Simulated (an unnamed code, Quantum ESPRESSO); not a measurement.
# Sr(111), 4 layers, one monolayer of Na on fcc sites: capacitance across a vacuum gap, part 2 of 5

How does the Fermi level of Sr(111), 4 layers, one monolayer of Na on fcc sites move as charge is added against a counter-electrode?

Quantum ESPRESSO 7.5; plane-wave DFT, PBE, GBRV ultrasoft pseudopotentials; geometry by the unnamed code with PAW datasets.

So far. Step 2 (Geometry from the unnamed code): The relaxation lowers the energy by 21 meV an atom. Held were the atoms numbered 1 and 2; the forces quoted are those on the free ones.

## Step 3: SCF with pw.x: charge -0.048 e

ESM with bc3 puts vacuum below and a metal electrode at the cell's upper end, z = c/2, which holds the counter charge and sets the zero of potential. tot_charge counts missing electrons, so a negative value adds electrons. The energies and forces that the log prints for charged cells are not used here.

Level of this step: plane-wave DFT, PBE, GBRV ultrasoft pseudopotentials (Quantum ESPRESSO 7.5).

The input, q0.in:

```
&control
  prefix = 'q0'
  outdir = './out'
  pseudo_dir = './pseudo'
  calculation = 'scf'
  tprnfor = .true.
/
&system
  ibrav = 0
  nat = 5
  ntyp = 2
  ecutwfc = 40
  ecutrho = 200
  occupations = 'smearing'
  smearing = 'mv'
  degauss = 0.02
  assume_isolated = 'esm'
  esm_bc = 'bc3'
  tot_charge = -0.048
/
&electrons
  conv_thr = 1e-08
  mixing_beta = 0.4
  electron_maxstep = 120
  mixing_mode = 'local-TF'
/
ATOMIC_SPECIES
  Sr  87.6200  sr_pbe_v1.uspp.F.UPF
  Na  22.9898  na_pbe_v1.5.uspp.F.UPF
CELL_PARAMETERS angstrom
  4.29920922958954 0.00000000000000 0.00000000000000
  2.14960461479477 3.72322440900906 0.00000000000000
  0.00000000000000 0.00000000000000 28.53086891000000
ATOMIC_POSITIONS crystal
  Sr  -0.000000000000 -0.000000000000 -0.144166974929
  Sr  0.333333333333 0.333333333333 -0.021132178929
  Sr  0.666666666667 0.666666666667 0.100388483519
  Sr  -0.000000000000 -0.000000000000 0.222765446963
  Na  0.333333333333 0.333333333333 0.332692603678
K_POINTS automatic
  6 6 1 0 0 0
```

Command:

```console
OMP_NUM_THREADS=1 mpirun -n 4 pw.x -nk 2 -in q0.in > q0.out
```

Output:

```text
Program PWSCF v.7.5 starts
[citation notice left out]

     Parallel version (MPI & OpenMP), running on       4 processor cores
     Number of MPI processes:                 4
     Threads/MPI process:                     1

     MPI processes distributed on     1 nodes
[...]
Current dimensions of program PWSCF are:
     Max number of different atomic species (ntypx) = 10
     Max number of k-points (npk) =  40000
     Max angular momentum in pseudopotentials (lmaxx) =  4
     Message from routine setup:
     using ibrav=0 with symmetry is DISCOURAGED, use correct ibrav instead

     K-points division:     npool     =       2
     R & G space division:  proc/nbgrp/npool/nimage =       2
     Subspace diagonalization in iterative solution of the eigenvalue problem:
     a serial algorithm will be used

     Parallelization info
     --------------------
     sticks:   dense  smooth     PW     G-vecs:    dense   smooth      PW
     Min         456     366    105                73706    52740    8385
     Max         457     367    106                73729    52753    8394
     Sum         913     733    211               147435   105493   16779

     Using Slab Decomposition

     bravais-lattice index     =            0
     lattice parameter (alat)  =       8.1243  a.u.
     unit-cell volume          =    3081.9060 (a.u.)^3
     number of atoms/cell      =            5
     number of atomic types    =            2
     number of electrons       =        49.05
     number of Kohn-Sham states=           29
     kinetic-energy cutoff     =      40.0000  Ry
     charge density cutoff     =     200.0000  Ry
     scf convergence threshold =      1.0E-08
     mixing beta               =       0.4000
     number of iterations used =            8  local-TF  mixing
     Exchange-correlation=  SLA  PW   PBX  PBC
                           (   1   4   3   4   0   0   0)

     Effective Screening Medium Method
     =================================
     Boundary Conditions: Vacuum-Slab-Metal
     total charge in unit cell        =  -0.0480
     grid points for fit at edges     =        4

     celldm(1)=   8.124328  celldm(2)=   0.000000  celldm(3)=   0.000000
     celldm(4)=   0.000000  celldm(5)=   0.000000  celldm(6)=   0.000000

     crystal axes: (cart. coord. in units of alat)
               a(1) = (   1.000000   0.000000   0.000000 )
               a(2) = (   0.500000   0.866025   0.000000 )
               a(3) = (   0.000000   0.000000   6.636306 )

     reciprocal axes: (cart. coord. in units 2 pi/alat)
               b(1) = (  1.000000 -0.577350  0.000000 )
               b(2) = (  0.000000  1.154701  0.000000 )
               b(3) = (  0.000000  0.000000  0.150686 )

     PseudoPot. # 1 for Sr read from file:
     ./pseudo/sr_pbe_v1.uspp.F.UPF
     Pseudo is Ultrasoft + core correction, Zval = 10.0
     Generated by new atomic code, or converted to UPF format
     Using radial grid of  883 points,  6 beta functions with:
                l(1) =   0
                l(2) =   0
                l(3) =   1
                l(4) =   1
                l(5) =   2
                l(6) =   2
     Q(r) pseudized with  6 coefficients,  rinner =    1.400   1.400   1.400
                                                       1.400   1.400

     PseudoPot. # 2 for Na read from file:
     ./pseudo/na_pbe_v1.5.uspp.F.UPF
     Pseudo is Ultrasoft, Zval =  9.0
     Generated by new atomic code, or converted to UPF format
     Using radial grid of  819 points,  5 beta functions with:
                l(1) =   0
                l(2) =   0
                l(3) =   1
                l(4) =   1
                l(5) =   2
     Q(r) pseudized with  8 coefficients,  rinner =    1.250   1.250   1.250
                                                       1.250   1.250

     atomic species   valence    mass     pseudopotential
     Sr               10.00    87.62000     Sr( 1.00)
     Na                9.00    22.98980     Na( 1.00)

      6 Sym. Ops. (no inversion) found

   Cartesian axes

     site n.     atom                  positions (alat units)
         1        Sr     tau(   1) = (  -0.0000000  -0.0000000  -0.9567362  )
         2        Sr     tau(   2) = (   0.5000000   0.2886751  -0.1402396  )
         3        Sr     tau(   3) = (   1.0000000   0.5773503   0.6662087  )
         4        Sr     tau(   4) = (   0.0000000   0.0000000   1.4783397  )
         5        Na     tau(   5) = (   0.5000000   0.2886751   2.2078500  )

     number of k points=     7  Marzari-Vanderbilt smearing, width (Ry)=  0.0200
                       cart. coord. in units 2pi/alat
        k(    1) = (   0.0000000   0.0000000   0.0000000), wk =   0.0555556
        k(    2) = (   0.0000000   0.1924501   0.0000000), wk =   0.3333333
        k(    3) = (   0.0000000   0.3849002   0.0000000), wk =   0.3333333
        k(    4) = (   0.0000000  -0.5773503   0.0000000), wk =   0.1666667
        k(    5) = (   0.1666667   0.2886751   0.0000000), wk =   0.3333333
        k(    6) = (   0.1666667  -0.6735753   0.0000000), wk =   0.6666667
        k(    7) = (   0.3333333  -0.5773503   0.0000000), wk =   0.1111111

     Dense  grid:   147435 G-vectors     FFT dimensions: (  40,  40, 243)

     Smooth grid:   105493 G-vectors     FFT dimensions: (  36,  36, 225)

     Initial potential from superposition of free atoms

     starting charge      48.8591, renormalised to      49.0480

     negative rho (up, down):  2.550E-01 0.000E+00
     Starting wfcs are   57 randomized atomic wfcs

     Self-consistent Calculation

     iteration #  1     ecut=    40.00 Ry     beta= 0.40
     Davidson diagonalization with overlap
     ethr =  1.00E-02,  avg # of iterations =  2.0

     negative rho (up, down):  2.556E-01 0.000E+00

     total energy              =    -375.89067382 Ry
     estimated scf accuracy    <       3.04452796 Ry

     iteration #  2     ecut=    40.00 Ry     beta= 0.40
[...]
negative rho (up, down):  2.570E-01 0.000E+00

[...]
total energy              =    -375.84679650 Ry
     estimated scf accuracy    <       1.15086041 Ry

     iteration #  3     ecut=    40.00 Ry     beta= 0.40
[...]
negative rho (up, down):  2.585E-01 0.000E+00

[...]
negative rho (up, down):  2.631E-01 0.000E+00

[...]
total energy              =    -375.91305181 Ry
     estimated scf accuracy    <       0.04230974 Ry

     iteration #  8     ecut=    40.00 Ry     beta= 0.40
[...]
negative rho (up, down):  2.641E-01 0.000E+00

[...]
total energy              =    -375.92086012 Ry
     estimated scf accuracy    <       0.05692927 Ry

     iteration #  9     ecut=    40.00 Ry     beta= 0.40
[...]
negative rho (up, down):  2.636E-01 0.000E+00

[...]
total energy              =    -375.92669767 Ry
     estimated scf accuracy    <       0.03158956 Ry

     iteration # 10     ecut=    40.00 Ry     beta= 0.40
[...]
negative rho (up, down):  2.640E-01 0.000E+00

[...]
total energy              =    -375.93039366 Ry
     estimated scf accuracy    <       0.01798988 Ry

     iteration # 11     ecut=    40.00 Ry     beta= 0.40
[...]
negative rho (up, down):  2.647E-01 0.000E+00

[...]
total energy              =    -375.93211847 Ry
     estimated scf accuracy    <       0.00345081 Ry

     iteration # 12     ecut=    40.00 Ry     beta= 0.40
[...]
c_bands:  3 eigenvalues not converged
     c_bands:  2 eigenvalues not converged
     c_bands:  4 eigenvalues not converged
     c_bands:  3 eigenvalues not converged
[...]
negative rho (up, down):  2.646E-01 0.000E+00

[...]
total energy              =    -375.93705051 Ry
     estimated scf accuracy    <       0.01654927 Ry

[... 26 further iterations ...]
     iteration # 39     ecut=    40.00 Ry     beta= 0.40
[...]
negative rho (up, down):  2.649E-01 0.000E+00

[...]
total energy              =    -375.93178100 Ry
     estimated scf accuracy    <       0.00000055 Ry

     iteration # 40     ecut=    40.00 Ry     beta= 0.40
[...]
negative rho (up, down):  2.649E-01 0.000E+00

[...]
total energy              =    -375.93166415 Ry
     estimated scf accuracy    <       0.00000039 Ry

     iteration # 41     ecut=    40.00 Ry     beta= 0.40
[...]
negative rho (up, down):  2.649E-01 0.000E+00

[...]
total energy              =    -375.93176588 Ry
     estimated scf accuracy    <       0.00000030 Ry

     iteration # 42     ecut=    40.00 Ry     beta= 0.40
[...]
negative rho (up, down):  2.649E-01 0.000E+00

[...]
total energy              =    -375.93185608 Ry
     estimated scf accuracy    <       0.00000052 Ry

     iteration # 43     ecut=    40.00 Ry     beta= 0.40
[...]
negative rho (up, down):  2.648E-01 0.000E+00

[...]
total energy              =    -375.93174295 Ry
     estimated scf accuracy    <       0.00000048 Ry

     iteration # 44     ecut=    40.00 Ry     beta= 0.40
[...]
negative rho (up, down):  2.648E-01 0.000E+00

[...]
total energy              =    -375.93185883 Ry
     estimated scf accuracy    <       0.00000005 Ry

     iteration # 45     ecut=    40.00 Ry     beta= 0.40
[...]
c_bands:  1 eigenvalues not converged
[...]
negative rho (up, down):  2.648E-01 0.000E+00

[...]
total energy              =    -375.93195348 Ry
     estimated scf accuracy    <       0.00000007 Ry

     iteration # 46     ecut=    40.00 Ry     beta= 0.40
[...]
negative rho (up, down):  2.648E-01 0.000E+00

[...]
total energy              =    -375.93200809 Ry
     estimated scf accuracy    <       0.00000004 Ry

     iteration # 47     ecut=    40.00 Ry     beta= 0.40
[...]
negative rho (up, down):  2.648E-01 0.000E+00

[...]
total energy              =    -375.93208882 Ry
     estimated scf accuracy    <       0.00000002 Ry

     iteration # 48     ecut=    40.00 Ry     beta= 0.40
[...]
negative rho (up, down):  2.648E-01 0.000E+00

[...]
End of self-consistent calculation

          k = 0.0000 0.0000 0.0000 ( 13183 PWs)   bands (ev):

   -54.4409 -38.2228 -37.9657 -37.8518 -37.8439 -26.3743 -26.3493 -26.3493
   -20.2608 -20.0985 -20.0985 -19.9729 -19.8770 -19.8742 -19.8742 -19.7841
   -19.7671 -19.7671 -19.7531 -19.7531  -4.7324  -4.3358  -3.7206  -2.9930
    -2.3403  -1.0903  -0.7532  -0.3703   0.1472

          k = 0.0000 0.1925 0.0000 ( 13102 PWs)   bands (ev):

   -54.4408 -38.2207 -37.9636 -37.8493 -37.8422 -26.3741 -26.3506 -26.3496
   -20.2555 -20.1333 -20.1068 -19.9653 -19.9111 -19.8826 -19.8711 -19.8073
   -19.7856 -19.7788 -19.7767 -19.7600  -4.3540  -3.9698  -3.3728  -2.6666
    -2.0117  -1.0306  -0.6228  -0.2723   0.1134

          k = 0.0000 0.3849 0.0000 ( 13198 PWs)   bands (ev):

   -54.4408 -38.2166 -37.9595 -37.8443 -37.8390 -26.3738 -26.3533 -26.3503
   -20.2451 -20.2015 -20.1232 -19.9810 -19.9516 -19.8994 -19.8806 -19.8687
   -19.8273 -19.7953 -19.7879 -19.7743  -3.3432  -3.0089  -2.4943  -1.9016
    -1.3147  -0.8624  -0.6788  -0.5246  -0.4464

          k = 0.0000-0.5774 0.0000 ( 13194 PWs)   bands (ev):

   -54.4407 -38.2146 -37.9574 -37.8417 -37.8375 -26.3736 -26.3547 -26.3506
   -20.2401 -20.2349 -20.1313 -20.0145 -19.9513 -19.9078 -19.9075 -19.8903
   -19.8253 -19.8044 -19.7956 -19.7815  -2.2739  -2.0615  -1.8910  -1.8494
    -1.2187  -1.1529  -0.9668  -0.8629  -0.6220

          k = 0.1667 0.2887 0.0000 ( 13162 PWs)   bands (ev):

   -54.4408 -38.2177 -37.9605 -37.8456 -37.8398 -26.3739 -26.3524 -26.3504
   -20.2477 -20.1781 -20.1257 -19.9600 -19.9508 -19.9031 -19.8701 -19.8467
   -19.8235 -19.7918 -19.7870 -19.7769  -3.6515  -3.2956  -2.7441  -2.1004
    -1.4540  -0.8580  -0.4946  -0.3598  -0.2463

          k = 0.1667-0.6736 0.0000 ( 13160 PWs)   bands (ev):

   -54.4407 -38.2146 -37.9574 -37.8417 -37.8375 -26.3736 -26.3540 -26.3513
   -20.2399 -20.2177 -20.1492 -19.9969 -19.9469 -19.9269 -19.8912 -19.8793
   -19.8301 -19.8181 -19.7999 -19.7902  -2.4754  -2.1976  -1.7876  -1.3871
    -1.1723  -0.9842  -0.8306  -0.6926  -0.5922

[...]
the Fermi energy is    -1.2344 ev

!    total energy              =    -375.93216239 Ry
     estimated scf accuracy    <          2.8E-09 Ry
     smearing contrib. (-TS)   =      -0.00573107 Ry
     internal energy E=F+TS    =    -375.92643131 Ry

     The total energy is F=E-TS. E is the sum of the following terms:
     one-electron contribution =  -17811.97368890 Ry
     hartree contribution      =    8899.75520054 Ry
     xc contribution           =     -86.73647830 Ry
     ewald contribution        =    8623.02853534 Ry

     convergence has been achieved in  48 iterations

     negative rho (up, down):  2.648E-01 0.000E+00

     Forces acting on atoms (cartesian axes, Ry/au):

     atom    1 type  1   force =     0.00000000    0.00000000    0.00257161
     atom    2 type  1   force =     0.00000000    0.00000000   -0.00266812
     atom    3 type  1   force =     0.00000000    0.00000000   -0.00006346
     atom    4 type  1   force =     0.00000000    0.00000000    0.00005627
     atom    5 type  2   force =     0.00000000    0.00000000    0.00043259

     Total force =     0.003732     Total SCF correction =     0.000125

[...]
=------------------------------------------------------------------------------=
   JOB DONE.
=------------------------------------------------------------------------------=
[...]
```

This step gave:

* Fermi energy: -1.234 eV
* slope of the potential below: -0.01036 eV/Å
* vacuum line at the lower end of the cell, over the Fermi level: 2.740 eV
* slope of the potential above: -0.5207 eV/Å
* vacuum line at the upper end of the cell, over the Fermi level: 1.240 eV

Electrostatic potential energy of an electron; zero at the Fermi level. The potential energy, planar mean by z:

| z (Å) | potential energy, planar mean (eV) |
| --- | --- |
| -14 | 2.74 |
| -13 | 2.73 |
| -12 | 2.72 |
| -11 | 2.71 |
| -10 | 2.70 |
| -9 | 2.69 |
| -8 | 2.66 |
| -7 | 2.52 |
| -6 | 1.73 |
| -5 | -2.11 |
| -4 | -14.4 |
| -3 | -0.0179 |
| -2 | 1.16 |
| -1 | -9.68 |
| 0 | -5.40 |
| 1 | 1.51 |
| 2 | -1.66 |
| 3 | -14.0 |
| 4 | 0.128 |
| 5 | 1.06 |
| 6 | -10.5 |
| 7 | -4.83 |
| 8 | 1.60 |
| 9 | 7.23 |
| 10 | 6.25 |
| 11 | 1.96 |
| 12 | 2.24 |
| 13 | 1.89 |
| 14 | 1.38 |

The run needed 48 iterations to bring the estimated error under 1e-08 Ry.

Inside the slab this potential holds the local part of the pseudopotentials, which can be repulsive at the nuclei; only its value in the vacuum has a meaning of its own.

Gauss's law asks for a slope of 180.95 q/A = -0.543 eV/Å in the gap; the run gives -0.521.

## Step 4: Self-consistent run: charge -0.024 e

The charge is stepped; where the run before has converged, its density is the start.

q1.in is the input of step 3 with these lines changed:

```diff
@@ -1,3 +1,3 @@
 &control
-  prefix = 'q0'
+  prefix = 'q1'
   outdir = './out'
@@ -18,3 +18,3 @@
   esm_bc = 'bc3'
-  tot_charge = -0.048
+  tot_charge = -0.024
 /
@@ -25,2 +25,3 @@
   mixing_mode = 'local-TF'
+  startingpot = 'file'
 /
```

Command:

```console
cp -r out/q0.save out/q1.save
OMP_NUM_THREADS=1 mpirun -n 4 pw.x -nk 2 -in q1.in > q1.out
```

Output:

```text
[banner, memory and clock lines left out]
Program PWSCF v.7.5 starts
[...]
Message from routine setup:
[...]
number of electrons       =        49.02
     number of Kohn-Sham states=           29
     kinetic-energy cutoff     =      40.0000  Ry
     charge density cutoff     =     200.0000  Ry
[...]
number of k points=     7  Marzari-Vanderbilt smearing, width (Ry)=  0.0200
[...]
Dense  grid:   147435 G-vectors     FFT dimensions: (  40,  40, 243)
[...]
The initial density is read from file :
[...]
negative rho (up, down):  2.647E-01 0.000E+00
     Starting wfcs are   57 randomized atomic wfcs
[...]
negative rho (up, down):  2.660E-01 0.000E+00
[...]
estimated scf accuracy    <       4.30945555 Ry
[...]
negative rho (up, down):  2.655E-01 0.000E+00
[...]
estimated scf accuracy    <       0.53358925 Ry
[...]
negative rho (up, down):  2.654E-01 0.000E+00
[...]
estimated scf accuracy    <       0.22322080 Ry
[...]
negative rho (up, down):  2.651E-01 0.000E+00
[...]
estimated scf accuracy    <       0.25231602 Ry
[...]
negative rho (up, down):  2.650E-01 0.000E+00
[...]
estimated scf accuracy    <      10.86273612 Ry
[...]
negative rho (up, down):  2.651E-01 0.000E+00
[...]
estimated scf accuracy    <       0.07878793 Ry
[...]
negative rho (up, down):  2.651E-01 0.000E+00
[...]
estimated scf accuracy    <       0.04826304 Ry
[...]
negative rho (up, down):  2.650E-01 0.000E+00
[...]
estimated scf accuracy    <       0.02290480 Ry
[...]
negative rho (up, down):  2.650E-01 0.000E+00
[...]
estimated scf accuracy    <       0.03216836 Ry
[...]
negative rho (up, down):  2.649E-01 0.000E+00
[...]
estimated scf accuracy    <       0.04410576 Ry
[...]
negative rho (up, down):  2.649E-01 0.000E+00
[...]
estimated scf accuracy    <       0.03967428 Ry
[...]
negative rho (up, down):  2.650E-01 0.000E+00
[...]
estimated scf accuracy    <       0.03998962 Ry
[...]
negative rho (up, down):  2.648E-01 0.000E+00
[...]
estimated scf accuracy    <       0.00000003 Ry
[...]
negative rho (up, down):  2.648E-01 0.000E+00
[...]
estimated scf accuracy    <       0.00000002 Ry
[...]
negative rho (up, down):  2.648E-01 0.000E+00
[...]
estimated scf accuracy    <       0.00000002 Ry
[...]
negative rho (up, down):  2.648E-01 0.000E+00
[...]
estimated scf accuracy    <       0.00000002 Ry
[...]
negative rho (up, down):  2.648E-01 0.000E+00
[...]
estimated scf accuracy    <       0.00000003 Ry
[...]
negative rho (up, down):  2.648E-01 0.000E+00
[...]
estimated scf accuracy    <       0.00000002 Ry
[...]
negative rho (up, down):  2.648E-01 0.000E+00
[...]
estimated scf accuracy    <       0.00000002 Ry
[...]
negative rho (up, down):  2.648E-01 0.000E+00
[...]
estimated scf accuracy    <       0.00000002 Ry
[...]
negative rho (up, down):  2.648E-01 0.000E+00
[...]
estimated scf accuracy    <       0.00000001 Ry
[...]
negative rho (up, down):  2.648E-01 0.000E+00
[...]
the Fermi energy is    -1.8773 ev
!    total energy              =    -375.91345922 Ry
     estimated scf accuracy    <          7.0E-09 Ry
     smearing contrib. (-TS)   =      -0.00576841 Ry
     internal energy E=F+TS    =    -375.90769081 Ry
[...]
one-electron contribution =  -17809.62819394 Ry
     hartree contribution      =    8897.42334727 Ry
     xc contribution           =     -86.73137948 Ry
     ewald contribution        =    8623.02853534 Ry
     convergence has been achieved in  61 iterations
     negative rho (up, down):  2.648E-01 0.000E+00
[...]
Total force =     0.003757     Total SCF correction =     0.000319
[...]
```

Hardware: 4 MPI ranks.

Numbers from this step:

| Property | Result |
| --- | --- |
| Fermi energy | -1.877 eV |
| slope of the potential below | -0.006572 eV/Å |
| vacuum line at the lower end of the cell, over the Fermi level | 2.717 eV |
| slope of the potential above | -0.2576 eV/Å |
| vacuum line at the upper end of the cell, over the Fermi level | 1.881 eV |

The electrode's potential over the Fermi level goes from 1.240 to 1.881 eV, the far face's from 2.740 to 2.717 eV.

(Part 2 of 5 ends here.)

[Logs are printed without paths, hosts, clocks, repeated set-up lines and the standing remarks that a program may print on its own settings, such as how far it seeks lower states.]

[Hosts, paths, dates, database ids (printed as entryN), source tags and the programs' standing remarks are cut or masked in the printed files.]

[Maps of the electrostatic potential energy from the unnamed code leave out the sawtooth potential of an applied field or a dipole correction, so their vacuum need not be flat; planar profiles and work functions include it.]
